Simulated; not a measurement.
# Al(531) under the scanning tunnelling microscope: corrugation left when the tip is drawn back from 3 to 5 Å

A tip held close to a surface resolves atoms well but risks touching them. Before drawing it back, one wants to know how much of the atomic relief will survive. The case here is the kinked surface Al(531) at a sample bias of −0.05 V, where electrons tunnel out of occupied states within 0.05 eV of the Fermi level. The corrugation is known with the tip 3 Å above the top atom, and it is wanted at 5 Å.

| quantity | symbol | value | unit | origin |
| --- | --- | --- | --- | --- |
| longer side of the surface cell | $a$ | 4.960 | Å | computed [1] |
| sine of the angle between its sides | $\sin\gamma$ | 0.9860 | – | computed [1] |
| decay constant of the planar mean of the density of the window (half the slope of its logarithm) | $\kappa$ | 1.082 | 1/Å | computed [1] |
| lower tip height over the top atom | $z_1$ | 3 | Å | chosen condition |
| greater tip height | $z_2$ | 5 | Å | chosen condition |
| corrugation, highest less lowest point, at the lower height | $\Delta z_1$ | 0.5676 | Å | computed [1] |

[1] Computed: unnamed code, plane-wave DFT, PBE, built-in PAW; Tersoff-Hamann images.

## A student's solution (contains an error)

The density above the surface is modulated with the period of the lattice rows, $a\sin\gamma$, so

$$G=\frac{1}{a\sin\gamma}=\frac{1}{4.960\times0.9860}=0.2045\ \text{Å}^{-1}.$$

The slowest modulated term decays at $2\sqrt{\kappa^2+G^2/4}$ and the mean at $2\kappa$. The corrugation falls with the difference of the two rates:

$$\Delta z_2=0.5676\times\exp\!\left[-\left(2\sqrt{1.082^2+0.2045^2/4}-2\times1.082\right)\times(5.000-3.000)\right]=0.557\ \text{Å}.$$

Nearly all of the corrugation is left.

*The remaining sections are a tutor's comments.*

## The wavevector of a periodic density

The error is in the first line. A modulation $\cos Gx$ of period $d$ must return to itself when $x$ grows by $d$, which requires $Gd=2\pi$. The student's $G$ is the inverse period, too small by $2\pi$. A check of units cannot find this, because $2\pi$ has none.

The result should have raised the alarm. A loss of only 2 % over 2 Å means that the tip could retreat by roughly 100 Å before the corrugation fell to $1/e$. Atoms would be resolved from far away, which they are not.

## Evanescent waves and their products

In the vacuum, taken as a flat barrier of height $\Phi$ above the Fermi level, a state obeys

$$-\frac{\hbar^2}{2m}\nabla^2\psi+\Phi\psi=0 .$$

A Bloch state of parallel wavevector $\mathbf k$ is a sum of waves with $\mathbf q=\mathbf k+\mathbf G'$. Inserting $e^{i\mathbf q\cdot\mathbf r}e^{-\lambda z}$ gives

$$\lambda_q=\sqrt{\kappa_0^2+q^2},\qquad \kappa_0^2=\frac{2m\Phi}{\hbar^2}.$$

With amplitudes $A_{\mathbf q}$, the lateral Fourier component of the density is the integral over a cell of area $S$:

$$\rho_{\mathbf G}(z)=\frac1S\int_S\sum_{\mathbf k}|\psi_{\mathbf k}|^2e^{-i\mathbf G\cdot\mathbf r}\,d^2r .$$

The integral removes every product of waves except those whose wavevectors differ by $\mathbf G$:

$$\rho_{\mathbf G}(z)=\sum_{\mathbf q}A^*_{\mathbf q}A_{\mathbf q+\mathbf G}\,e^{-(\lambda_q+\lambda_{|\mathbf q+\mathbf G|})z}.$$

For $\mathbf G=0$ this is a sum of terms $e^{-2\lambda_qz}$, approximated by one exponential $e^{-2\kappa z}$. Since every $\lambda_q\ge\kappa_0$, the fitted $\kappa$ is at least $\kappa_0$. The second approximation is to use $\kappa$ in place of $\kappa_0$ in the modulated terms as well.

For the shortest $G$, let the two waves have wavevectors $q$ and $q-G$ along $\mathbf G$. Their joint decay rate is

$$f(q)=\sqrt{\kappa^2+q^2}+\sqrt{\kappa^2+(G-q)^2}.$$

Both terms are convex, and $f'(q)=0$ at $q=G/2$, so the slowest decay belongs to the zone edge. At the zone centre, $q=0$. Subtracting the rate of the mean gives

$$\beta_{\rm edge}=2\sqrt{\kappa^2+G^2/4}-2\kappa,\qquad \beta_{\rm centre}=\sqrt{\kappa^2+G^2}-\kappa .$$

The first case supposes that other states, nearer the zone centre, carry the mean. Because of this and the replacement of $\kappa_0$, the two cases are guides and not strict bounds.

## From density to tip height

In the Tersoff–Hamann picture the tip follows a surface of constant density. Write the density as $\rho_0(z)(1+s)$, with $s$ running laterally between $-\mu$ and $+\mu$, and let the set point be the mean density at height $z_i$. Then

$$e^{-2\kappa(z-z_i)}(1+s)=1,\qquad z-z_i=\frac{\ln(1+s)}{2\kappa}.$$

If the change of $\mu$ between trough and crest is neglected,

$$\Delta z=\frac{1}{2\kappa}\ln\frac{1+\mu}{1-\mu}\approx\frac{\mu}{\kappa}.$$

The last form holds for weak modulation. Since $\mu$ is the ratio of modulated to mean density, it falls as $e^{-\beta z}$, and

$$\Delta z_2=\Delta z_1\,e^{-\beta(z_2-z_1)} .$$

## The working, redone

The two sides of the cell are equal in length, so the "longer side" of the table can be either of them, and two reciprocal vectors share the shortest length:

$$G=\frac{2\pi}{a\sin\gamma}=\frac{2\pi}{4.960\times0.9860}=1.285\ \text{Å}^{-1}.$$

The decay rates of the corrugation are

$$\beta_{\rm edge}=2\sqrt{1.082^2+1.285^2/4}-2\times1.082=0.3528\ \text{Å}^{-1},$$

$$\beta_{\rm centre}=\sqrt{1.082^2+1.285^2}-1.082=0.5979\ \text{Å}^{-1}.$$

The corrugation at the greater height is then

$$\Delta z_2^{\rm edge}=0.5676\times e^{-0.3528\times(5.000-3.000)}=0.280\ \text{Å},$$

$$\Delta z_2^{\rm centre}=0.5676\times e^{-0.5979\times(5.000-3.000)}=0.172\ \text{Å}.$$

The ratio of densities over crest and trough at the lower height tests the assumption of weak modulation:

$$M_1=\frac{1+\mu_1}{1-\mu_1}=e^{2\kappa\Delta z_1}=e^{2\times1.082\times0.5676}=3.42 .$$

| quantity | by hand | reference | unit | hand value less reference |
| --- | --- | --- | --- | --- |
| corrugation at the greater height, zone-edge limit | 0.280 | 0.239 (a) | Å | +0.0410 (+17.2 %) |
| corrugation at the greater height, zone-centre limit | 0.172 | 0.239 (a) | Å | −0.0670 (−28 %) |

(a) Full calculation, as in [1].

## A modulation that is not weak

The reference is a density-functional (PBE) calculation of the image at 5 Å, not a measurement. It leaves 42 % of the corrugation, between the 49 % of the zone-edge case and the 30 % of the zone-centre case. As $\kappa$ and $\Delta z_1$ come from the same calculation, the comparison tests the law of decay and not the description of aluminium. The test is not a clean one. The program warned that the exchange–correlation potential is rough where the density is thin, and that is where the tip stands. The law assumes a flat barrier, so part of either miss could come from this roughness; how large a part is not known.

It is tempting to read the intermediate value as a mixture of edge and centre states. The value of $M_1$ forbids so direct a reading. It corresponds to $\mu_1$ a little above one half, where the logarithm exceeds its linear form by about a tenth; at 5 Å the excess is only a few per cent. Keeping the logarithm therefore lowers the zone-edge estimate by a little under a tenth, which is somewhat more than half of its miss.

The neglected change of $\mu$ along the surface acts in the same direction: it deepens the troughs more than it lowers the crests, and does so most at the lower height. With both corrections, the size of the computed fall could be reached without any zone-centre share.

A single component is nevertheless not the whole picture. In the full calculation the highest point of the image moves sideways by about 2 Å between the two heights. A pattern that only faded as a whole would keep its crest in place, so components with different decay rates must contribute. Their effect on the total relief depends on their phases.

The images contain neither the tip's potential nor the field across the gap. At 3 Å a real tip is close to contact, and forces between tip and surface could change the starting corrugation itself.

## The input that limits the answer

The limiting input is $\Delta z_1$. In the weak-modulation law the result is proportional to it, so an error of 10 % passes on as 10 %; with the logarithm kept, the dependence is somewhat weaker.

Its doubt comes partly from sampling. The window is only 0.05 eV wide, while one step of the 12×12 mesh of wavevectors can shift a steep aluminium band by roughly 1 eV. Few states then represent the window, and a finer mesh might change their weights. This is a conjecture about the size of the error, and it applies to the reference too. The rough potential in the thin density is a second source of doubt, also of unknown size, and it touches $\Delta z_1$, $\kappa$ and the reference alike.

The result is less sensitive to $\kappa$, where an error of 1 % moves it by less than 1 %. An error of 1 % in $a$ would move it by 1 to 2 %, but $a$ is not a prediction of PBE, although the table lists it as computed. The cell was built from the measured lattice constant of aluminium, which is known far better than to 1 %, and was not relaxed. The hand estimate and the reference share this cell, so $a$ adds nothing to the difference between them.

Measured cost of this study's runs, whether or not they are used above (PBE, Al, 11 atoms, cutoff 420 eV), all on 2 threads of Arm Neoverse V2, shared host:

| run | k-mesh | wall time |
| --- | --- | --- |
| relaxation of atoms | 6×6×1 | 55 s |
| SCF and DOS | 12×12×1 | 1.7 min |
